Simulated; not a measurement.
# Honeycomb SbBi monolayer in a perpendicular field, part 2 of 2

What dipole does a perpendicular field induce in the honeycomb SbBi monolayer, and does the gap follow? A positive field points along +c.

Plane-wave DFT, PBE-D3(BJ), built-in PAW (set soft_1); PAW set soft_1.

So far. Step 2 (Relaxation): The lattice constant a goes from 4.240 to 4.178 Å.

### Step 3. Single point, field 0

A sawtooth potential applies the field, turning back in the middle of the vacuum. With the dipole correction the typed value is the field outside the slab. The induced dipole is small, so the SCF threshold is tight.

The cell differs from the one that the last finished run ended in (c 34.390 → 19.700 Å).

Input file input.yaml:

```yaml
crystal:
  lattice:
    - [4.1782092701, 0.0, 0.0]
    - [-2.0891046351, 3.6184353702, 0.0]
    - [0.0, 0.0, 19.6998522736]
  atoms:
    - { symbol: Bi, position: [0.6666666667, 0.3333333333, 0.4568562178] }
    - { symbol: Sb, position: [0.3333333333, 0.6666666667, 0.5431437822] }
kpoints:
  mp_grid: { grid: [12, 12, 1] }
  band_path:
    path: [[0, 0, 0], [0.5, 0, 0], [0.33333333, 0.33333333, 0], [0, 0, 0]]
    npoints: 16
hamiltonian:
  xc: pbe
  dispersion: d3bj
  pseudopotentials: { kind: paw, paw: { folder: soft_1 } }
scf:
  occupations: { method: fermi_dirac, width: 0.02585 }
  convergence: { dr2_threshold: 1.0e-10 }
efield:
  axis: 3
  dipole_correction: true
  ramp_position: 0.97
  ramp_width: 0.06
  amplitude: 0
output:
  dos: { projected: true, e_range: [-6, 5] }
  write_potential: true
  write_density: true
  volumetric_format: npy
  elf: true
```

Run with:

```
$ dft run input.yaml --threads 2 --pin off --max-ram 3072MiB --backend cpu --events-out ev --progress --plain --runs-dir out
```

Numbers of over 12 decimals in the logs are rounded to 6 here.

Output:

```text
[...]
Crystal: 2 atoms, lattice volume = 297.834 Å³
Basis set: ecut = 420 eV, 5711 PW (Γ)
Bands: 19, of which v1, the nominal top of the filled ones, is band 15 counted from 1 (14 counted from 0)
Symmetry: 6 space group operations
[...]
k-points: 19 of 144 (time reversal used)
[...]
SCF iter   1: F=—  HF=-18884.129596 eV  |F-HF|=—  |Δ(HF+E_count)|=         —  Δρ=8.68e-3  dr2=4.93e-1  ethr=1.61e-3  p=-0.000 e·Å  D=-5.44e-7 V/Å  ΔV_dip=0.00 eV  dr2_dipole=5.42e-2  V_vac-E_F(+/−)=4.63/4.63 eV  ⟨swp⟩=1.0  Hψ=2767  notcnv=0
efield: sawtooth ramp at fractional position 0.9700 (set: `efield.ramp_position`, or a place that a band, a saddle search or an elastic batch's reference lends), width 0.0600; the density the first Hamiltonian is built on has a dipole p = -0.000 e·Å; the dipole correction subtracts the counter field D = -5.44e-7 V/Å, which shifts the + side's vacuum level by +0.00 eV against the − side's; the planar-averaged density in the ramp window peaks in size at 1.2e-6 e/Å³
[...]
SCF iter   2: F=—  HF=-18884.175900 eV  |F-HF|=—  |Δ(HF+E_count)|=   4.63e-2  Δρ=6.69e-3  dr2=9.76e-1  ethr=1.61e-3  p=-0.129 e·Å  D=-7.84e-2 V/Å  ΔV_dip=1.54 eV  dr2_dipole=2.15e-1  V_vac-E_F(+/−)=4.95/3.41 eV  ⟨swp⟩=3.5  Hψ=977  notcnv=0
[...]
SCF iter  11: F=-18884.056962 eV  HF=-18884.056962 eV  |F-HF|=1.09e-11  |Δ(HF+E_count)|=  1.46e-11  Δρ=6.48e-8  dr2=3.69e-11  ethr=1.00e-12  p=-0.048 e·Å  D=-2.89e-2 V/Å  ΔV_dip=0.57 eV  dr2_dipole=6.17e-12  V_vac-E_F(+/−)=4.15/3.58 eV  ⟨swp⟩=3.9  Hψ=1031  notcnv=0
SCF 1 converged in 11 iterations: F = -18884.056962 eV  dr2 = 3.69e-11
[...]
NSCF: frozen V_eff on 49 k-points
efield: sawtooth ramp at fractional position 0.9700 (kept from the solve that this one continues, or follows in the run), width 0.0600; the density the first Hamiltonian is built on has a dipole p = -0.048 e·Å; the dipole correction subtracts the counter field D = -2.89e-2 V/Å, which shifts the + side's vacuum level by +0.57 eV against the − side's; the planar-averaged density in the ramp window peaks in size at 1.2e-6 e/Å³
WARN: The output density's exchange-correlation potential varies sharply where the density is thin. Do not read a vacuum level from v_tot or v_xc, or from such a field of the output density. On a cell that repeats whose density bears no net charge and no dipole along the vacuum's axis use v_es (v_loc + v_h of the components); under efield.dipole_correction with no amplitude use v_es + v_field, which holds any externa [...]
SCF converged after 11 iterations
Free energy (F): -18884.056962 eV
[...]
Internal energy: -18884.056962 eV  (E = F + TS)
E sigma→0 (E₀):  -18884.056962 eV
Fermi energy:    -0.776746 eV
Dipole field:    D = -0.028883 V/Å  (p = -0.047540 e·Å, saw-weighted, corrected)
Work function:   Φ+ = 4.1473 eV   Φ− = 3.5783 eV
Levels:          The Fermi level and band energies are counted from a zero that moves with the ramp; work functions are not
[...]
--- Band table (eV; the first three rows and the last of 19) ---
  k-point 0: bands = [... 11 lower, -8.6216, -2.1661, -1.2600, -1.2600, -0.2427, 1.4070, 1.4070, 2.4608]
  k-point 1: bands = [... 11 lower, -8.6259, -2.1369, -2.0432, -1.4270, 0.3357, 1.2238, 1.5526, 2.5685]
  k-point 2: bands = [... 11 lower, -8.6621, -3.0841, -2.0799, -1.7998, 0.1753, 1.5794, 1.8287, 2.8344]
  k-point 18: bands = [... 11 lower, -9.8019, -4.7492, -3.3918, -3.2465, -0.0048, 1.9280, 1.9337, 4.9527]
```

Wall time 9.4 s (2 threads of Arm Neoverse V2, shared host); peak memory 0.49 GiB; 18 s of CPU time.

This step gave:

```yaml
gap_on_the_k_mesh: 1.003 eV
dipole_along_the_normal: -0.04754 e·Å
gap_along_the_path: 0.9753 eV
smallest_direct_gap_along_the_path: 1.017 eV
step_between_the_vacuum_levels: 0.5690 eV
ionisation_energy_upper_face: 4.631 eV
electron_affinity_upper_face: 3.655 eV
ionisation_energy_lower_face: 4.062 eV
gap_the_smaller_of_path_and_mesh: 0.9753 eV
```

Running mean over a fixed 2.8 Å (it still follows the layers) of the planar mean; the ramp of the sawtooth is left out. Table of electron's electrostatic potential energy less the Fermi level by z:

| z (Å) | electron's electrostatic potential energy less the Fermi level (eV) |
| --- | --- |
| 3.0 | 3.58 |
| 3.5 | 3.58 |
| 4.0 | 3.58 |
| 4.5 | 3.58 |
| 5.0 | 3.57 |
| 5.5 | 3.55 |
| 6.0 | 3.48 |
| 6.5 | 3.22 |
| 7.0 | 2.32 |
| 7.5 | 0.332 |
| 8.0 | -1.96 |
| 8.5 | -3.74 |
| 9.0 | -5.34 |
| 9.5 | -6.82 |
| 10.0 | -6.92 |
| 10.5 | -5.27 |
| 11.0 | -3.23 |
| 11.5 | -1.51 |
| 12.0 | 0.438 |
| 12.5 | 2.38 |
| 13.0 | 3.62 |
| 13.5 | 4.00 |
| 14.0 | 4.11 |
| 14.5 | 4.14 |
| 15.0 | 4.14 |
| 15.5 | 4.15 |
| 16.0 | 4.15 |
| 16.5 | 4.15 |

The density of states has structure finer than the step of the table below, so its rows give means over 0.25 eV, whole bins alone (the curve runs from -6 to 2.49 eV). Peaks (eV: height): -3.710: 11.2, -2.830: 2.96, -2.220: 6.07, -1.370: 4.52, -1.290: 4.88, 1.310: 5.35, 1.910: 5.23.

Table of density of states by energy, zero at the Fermi level of the run, which the smearing sets inside the gap; means over each step:

| energy (eV) | density of states (states/eV a cell) |
| --- | --- |
| -4.25 | 0 |
| -4.00 | 0.178 |
| -3.75 | 3.21 |
| -3.50 | 1.86 |
| -3.25 | 0.962 |
| -3.00 | 1.36 |
| -2.75 | 2.00 |
| -2.50 | 1.27 |
| -2.25 | 2.79 |
| -2.00 | 2.89 |
| -1.75 | 2.09 |
| -1.50 | 2.42 |
| -1.25 | 2.33 |
| -1.00 | 0.625 |
| -0.75 | 0.345 |
| -0.50 | 0.126 |
| -0.25 | 0 |
| 0.00 | 0 |
| 0.25 | 0 |
| 0.50 | 0.258 |
| 0.75 | 1.36 |
| 1.00 | 2.76 |
| 1.25 | 3.64 |
| 1.50 | 0.0221 |
| 1.75 | 0.802 |
| 2.00 | 3.62 |
| 2.25 | 2.77 |

Projected DOS per atom over height of the atomic layer and energy from the Fermi level. Layers: Bi Sb from below.

Ten even steps from '0' (0.00 states/eV) to '9' (1.66 states/eV), each cell a mean:
```
77
65
12
89
33
00
00
00
11
45
67
78
56
55
33
66
33
00
00
00
00
00
```
Columns: height of the atomic layer (Å) from 9 to 10.7; rows upwards: energy from the Fermi level (eV) from -5.96 to 2.41.

The electronic bands at the labelled points (eV, zero at the Fermi level of the run, which the smearing sets inside the gap):

| point | band 12 | band 13 | band 14 | band 15 | band 16 | band 17 | band 18 | band 19 |
| --- | --- | --- | --- | --- | --- | --- | --- | --- |
| Γ | -7.84 | -1.39 | -0.48 | -0.48 | 0.53 | 2.18 | 2.18 | 3.24 |
| halfway | -8.02 | -3.12 | -1.42 | -1.36 | 0.55 | 2.59 | 2.79 | 3.88 |
| M | -8.84 | -3.71 | -2.24 | -2.03 | 0.97 | 1.66 | 2.82 | 4.34 |
| halfway | -8.90 | -3.73 | -2.68 | -2.23 | 1.30 | 2.15 | 2.43 | 4.80 |
| K | -9.03 | -3.97 | -2.62 | -2.47 | 0.77 | 2.70 | 2.71 | 5.73 |
| halfway | -8.12 | -3.15 | -2.37 | -1.30 | 1.33 | 2.00 | 2.89 | 4.14 |
| Γ | -7.84 | -1.39 | -0.48 | -0.48 | 0.53 | 2.18 | 2.18 | 3.24 |

The electronic bands as a text plot (rows in eV, shown from -8.5 to 3.2 only):

```
    3.0 |+         ++++++++++++        ++ ++++++++++++++++      +
    2.5 |  +++++++++++++       ++++++++++++++             +++++
    2.0 |++++++         ++++      ++         +++   ++++++++++++++
    1.5 |                   ++++++++            +++++++++++++
    1.0 |  ++++++         ++++++    ++++  ++++++             ++
    0.6 |++      +++++++++              ++                     ++
    0.1 |
   -0.4 |***                                                 ****
   -0.9 |  ******                                         ******
   -1.4 |*************                           ****************
   -1.9 |    **      **********              ****     *** **
   -2.4 |      **           *****************       **   *
   -2.9 |        **                ****** *****  ***  ***
   -3.4 |          ***                         *******
   -3.8 |             *************************
   -4.3 |
   -4.8 |
   -5.3 |
   -5.8 |
   -6.3 |
   -6.8 |
   -7.3 |
   -7.8 |**********                                    **********
   -8.2 |          ******                        ******
         Γ                   M           K                      Γ
```

Electrostatic potential energy in the ca plane at fractional y = 0.333, with atoms of Bi within 0.2 Å of it. With pseudopotentials it is smooth inside the atoms' cores, unlike the true potential.

Values in eV, 6 rows by 16 columns, each cell a mean:
```
  3   3   3   3   3   2  -8 -21  -4   1   3   3   3   3   3   3
  3   3   3   3   3   1 -24 -37 -13   2   3   3   3   3   3   3
  3   3   3   3   3   1 -21 -37 -11   2   3   3   3   3   3   3
  3   3   3   3   3   2  -4 -12  -2   0   3   3   3   3   3   3
  3   3   3   3   3   3   2   1  -3  -3   2   3   3   3   3   3
  3   3   3   3   3   3   1   0  -2  -2   2   3   3   3   3   3
```
Columns run along c (16.0 Å, from fractional 0.09 to 0.91 of the cell; values clipped at the 3rd and 97th percentile), rows up along a (4.2 Å). Atoms in or near the plane, at fractional coordinates: Bi at (0.46, 0.67).

Valence density in the ca plane at fractional y = 0.333, with atoms of Bi within 0.2 Å of it. It is the smooth field of the valence electrons, not physical close to the nuclei.

Values in e/Å³, 6 rows by 16 columns, each cell a mean:
```
0.0 0.0 0.0 0.0 0.0 0.0 0.4 1.1 0.3 0.1 0.0 0.0 0.0 0.0 0.0 0.0
0.0 0.0 0.0 0.0 0.0 0.1 1.8 5.6 0.6 0.0 0.0 0.0 0.0 0.0 0.0 0.0
0.0 0.0 0.0 0.0 0.0 0.1 1.3 4.2 0.5 0.1 0.0 0.0 0.0 0.0 0.0 0.0
0.0 0.0 0.0 0.0 0.0 0.0 0.2 0.5 0.2 0.1 0.0 0.0 0.0 0.0 0.0 0.0
0.0 0.0 0.0 0.0 0.0 0.0 0.0 0.1 0.2 0.2 0.0 0.0 0.0 0.0 0.0 0.0
0.0 0.0 0.0 0.0 0.0 0.0 0.1 0.1 0.2 0.2 0.0 0.0 0.0 0.0 0.0 0.0
```
Columns run along c (16.0 Å, from fractional 0.09 to 0.91 of the cell), rows up along a (4.2 Å). Atoms in or near the plane, at fractional coordinates: Bi at (0.46, 0.67).

ELF in the ca plane at fractional y = 0.333, with atoms of Bi within 0.2 Å of it. It is the smooth field of the valence electrons, not physical close to the nuclei.

Ten even steps from '0' (0.00) to '9' (0.70), each cell a mean:
```
00000000000012468876556766543110000000000000
00000000000124799865455553210000000000000000
00000000000136899742235432100000000000000000
00000000000136899731224432000000000000000000
00000000000135899752235442100000000000000000
00000000000024689875555554321000000000000000
00000000000002357776556766654210000000000000
00000000000000113344557777887531000000000000
00000000000000000012346667899742000000000000
00000000000000000112356667899742000000000000
00000000000000123455567777887521000000000000
```
Columns run along c (16.0 Å, from fractional 0.09 to 0.91 of the cell), rows up along a (4.2 Å). Atoms in or near the plane, at fractional coordinates: Bi at (0.46, 0.67).

The gap is 0.98 eV, with the valence edge 4.63 eV and the conduction edge 3.66 eV under the upper vacuum level. Spin-orbit coupling, left out in this run, matters for the bands of elements this heavy.

### Step 4. Atoms held, field 0.1 V/Å

input.yaml: that of step 3 with these lines changed.

```diff
@@ -23,7 +23,6 @@
   dipole_correction: true
-  ramp_position: 0.97
-  ramp_width: 0.06
-  amplitude: 0
+  ramp_position: 0.9538
+  ramp_width: 0.0878
+  amplitude: 0.1
 output:
-  dos: { projected: true, e_range: [-6, 5] }
   write_potential: true
@@ -31,2 +30 @@
   volumetric_format: npy
-  elf: true
```

Output:

```text
[...]
Crystal: 2 atoms, lattice volume = 297.834 Å³
Basis set: ecut = 420 eV, 5711 PW (Γ)
Bands: 19, of which v1, the nominal top of the filled ones, is band 15 counted from 1 (14 counted from 0)
Symmetry: 6 space group operations
[...]
k-points: 19 of 144 (time reversal used)
[...]
--- Band table (eV; the first three rows and the last of 19) ---
  k-point 0: bands = [... 11 lower, -8.6214, -2.1662, -1.2608, -1.2608, -0.2515, 1.4063, 1.4063, 2.1958]
  k-point 1: bands = [... 11 lower, -8.6257, -2.1363, -2.0454, -1.4277, 0.3248, 1.2233, 1.5518, 2.3028]
  k-point 2: bands = [... 11 lower, -8.6620, -3.0855, -2.0796, -1.8005, 0.1689, 1.5646, 1.8279, 2.5820]
  k-point 18: bands = [... 11 lower, -9.8024, -4.7500, -3.3955, -3.2427, -0.0056, 1.9215, 1.9312, 4.9063]
[key lines of the parts left out:]
SCF converged after 11 iterations
Free energy (F): -18884.054163 eV
Fermi energy:    -0.779373 eV
Dipole field:    D = -0.005114 V/Å  (p = -0.008417 e·Å, saw-weighted, corrected)
```

Elapsed: 9.2 s, on 2 threads; peak memory 0.46 GiB.

The dipole is -0.00842 e·Å, 0.0391 e·Å from its value without field, and the gap 0.972 eV.

### Step 5. Single point, field -0.1 V/Å

input.yaml: that of step 4 with these lines changed.

```diff
@@ -25,3 +25,3 @@
   ramp_width: 0.0878
-  amplitude: 0.1
+  amplitude: -0.1
 output:
```

Output:

```text
[...]
Crystal: 2 atoms, lattice volume = 297.834 Å³
Basis set: ecut = 420 eV, 5711 PW (Γ)
Bands: 19, of which v1, the nominal top of the filled ones, is band 15 counted from 1 (14 counted from 0)
Symmetry: 6 space group operations
[...]
k-points: 19 of 144 (time reversal used)
[...]
--- Band table (eV; the first three rows and the last of 19) ---
  k-point 0: bands = [... 11 lower, -8.6210, -2.1660, -1.2586, -1.2586, -0.2337, 1.4084, 1.4084, 2.6535]
  k-point 1: bands = [... 11 lower, -8.6253, -2.1388, -2.0388, -1.4255, 0.3459, 1.2240, 1.5540, 2.7557]
  k-point 2: bands = [... 11 lower, -8.6614, -3.0822, -2.0796, -1.7983, 0.1817, 1.5881, 1.8301, 2.9861]
  k-point 18: bands = [... 11 lower, -9.8007, -4.7476, -3.3874, -3.2495, -0.0034, 1.9347, 1.9365, 4.9798]
[key lines of the parts left out:]
SCF converged after 11 iterations
Free energy (F): -18884.063670 eV
Fermi energy:    -0.773675 eV
Dipole field:    D = -0.052613 V/Å  (p = -0.086597 e·Å, saw-weighted, corrected)
```

Wall time 9.3 s (2 threads); peak memory 0.47 GiB; 18 s of CPU time.

The dipole is -0.0866 e·Å, -0.0391 e·Å from its value without field, and the gap 0.978 eV.

### Step 6. Response, atoms held

This step: plane-wave DFT, PBE-D3(BJ), built-in PAW (set soft_1); response to a field along the normal, atoms held; PAW set soft_1.

The dipoles give the slope, and the difference of two potentials shows where the field is screened.

This step gave:

| Property | Result |
| --- | --- |
| equivalent conductor thickness p/(ε₀AE) | 4.679 Å |
| distance between the outer atoms | 1.700 Å |

The dipole of the cell by applied field:

| applied field (V/Å) | dipole of the cell (e·Å) |
| --- | --- |
| -0.1000 | -0.0866 |
| 0.0000 | -0.0475 |
| 0.1000 | -0.00842 |

Local field over the applied field, running mean. From the potentials at -0.1 and 0.1 V/Å; running mean over 2.5 Å. Local field over applied field against z:

| z (Å) | local field over applied field |
| --- | --- |
| 4.5 | 0.993 |
| 5.0 | 0.983 |
| 5.5 | 0.960 |
| 6.0 | 0.911 |
| 6.5 | 0.819 |
| 7.0 | 0.677 |
| 7.5 | 0.506 |
| 8.0 | 0.330 |
| 8.5 | 0.171 |
| 9.0 | 0.0550 |
| 9.5 | 8.2e-4 |
| 10.0 | -9.6e-4 |
| 10.5 | 0.0424 |
| 11.0 | 0.147 |
| 11.5 | 0.301 |
| 12.0 | 0.476 |
| 12.5 | 0.648 |
| 13.0 | 0.799 |
| 13.5 | 0.902 |
| 14.0 | 0.957 |
| 14.5 | 0.982 |
| 15.0 | 0.993 |
| 15.5 | 0.997 |

Electrons, planar mean, per unit field. Table of induced electron density by z:

z (Å), induced electron density (e/Å³ per V/Å) and a bar from the least value:
```
     4.09    0.00002 ###############
     4.38    0.00003 ###############
     4.67    0.00005 ###############
     4.96    0.00008 ################
     5.40    0.00017 ################
     5.69    0.00028 #################
     5.98    0.00045 #################
     6.27    0.00070 ###################
     6.57    0.00109 #####################
     6.86    0.00162 #######################
     7.15    0.00228 ##########################
     7.44    0.00291 #############################
     7.88    0.00303 ##############################
     8.17    0.00208 #########################
     8.46    0.00112 #####################
     8.76    0.00103 ####################
     9.05    0.00084 ###################
     9.34    0.00043 #################
     9.63    0.00016 ################
    10.07   -0.00030 ##############
    10.36   -0.00058 ############
    10.65   -0.00102 ##########
    10.94   -0.00112 ##########
    11.24   -0.00125 #########
    11.53   -0.00229 ####
    11.82   -0.00313 
    12.26   -0.00281 ##
    12.55   -0.00211 #####
    12.84   -0.00144 ########
    13.13   -0.00093 ###########
    13.43   -0.00058 ############
    13.72   -0.00035 ##############
    14.01   -0.00021 ##############
    14.30   -0.00012 ###############
    14.74   -0.00005 ###############
    15.03   -0.00003 ###############
    15.32   -0.00002 ###############
    15.61   -0.00001 ###############
```

The smaller of the gaps on the path and on the k-mesh, counted as 0 under 0.03 eV. Gap against applied field:

| applied field (V/Å) | gap (eV) |
| --- | --- |
| -0.1000 | 0.978 |
| 0.0000 | 0.975 |
| 0.1000 | 0.972 |

By hand: between -0.1 and 0.1 V/Å the dipole changes by 0.07818 e·Å, a slope of 0.3909 e·Å²/V. A perfect conductor of thickness t has p = ε₀AEt, so t = 180.95 × 0.3909 / 15.119 = 4.68 Å (e/ε₀ = 180.95 V·Å, A in Å²).

The induced dipole is that of a conductor 4.68 Å thick.

### Step 7. Results

| Quantity | Value |
| --- | --- |
| gap without field | 0.975 eV |
| ionisation energy, upper face | 4.63 eV |
| electron affinity, upper face | 3.66 eV |
| step between the vacuum levels | 0.569 eV |
| equivalent conductor thickness, atoms held | 4.68 Å |

The induced dipole equals that of a perfect conductor 4.68 Å thick, while the outer atoms lie 1.70 Å apart; an out-of-plane ε follows only once a thickness t is chosen, by 1 − 1/ε = 4.68 Å / t. The two faces differ: the vacuum level above lies 0.57 eV higher than the one below. The gap stays within 0.01 eV of 0.98 eV over the fields run, up to 0.1 V/Å in size. Semilocal functionals give gaps that are too small, and excitons are not included. Spin-orbit coupling is left out, which matters for the bands of elements this heavy.

[Logs are printed without paths, hosts, clocks, repeated set-up lines and the standing remarks that a program may print on its own settings, such as how far it seeks lower states.]

[Hosts, paths, dates, database ids (printed as entryN), source tags and the programs' standing remarks are cut or masked in the printed files.]

[Maps of the electrostatic potential energy from the program leave out the sawtooth potential of an applied field or a dipole correction, so their vacuum need not be flat; planar profiles and work functions include it.]

[The density of states shown here was stored with 400 of the rows of the run's finer table, so its peaks can read low, often by over a quarter, or be missed, and its means over a window can be off by a tenth or more.]
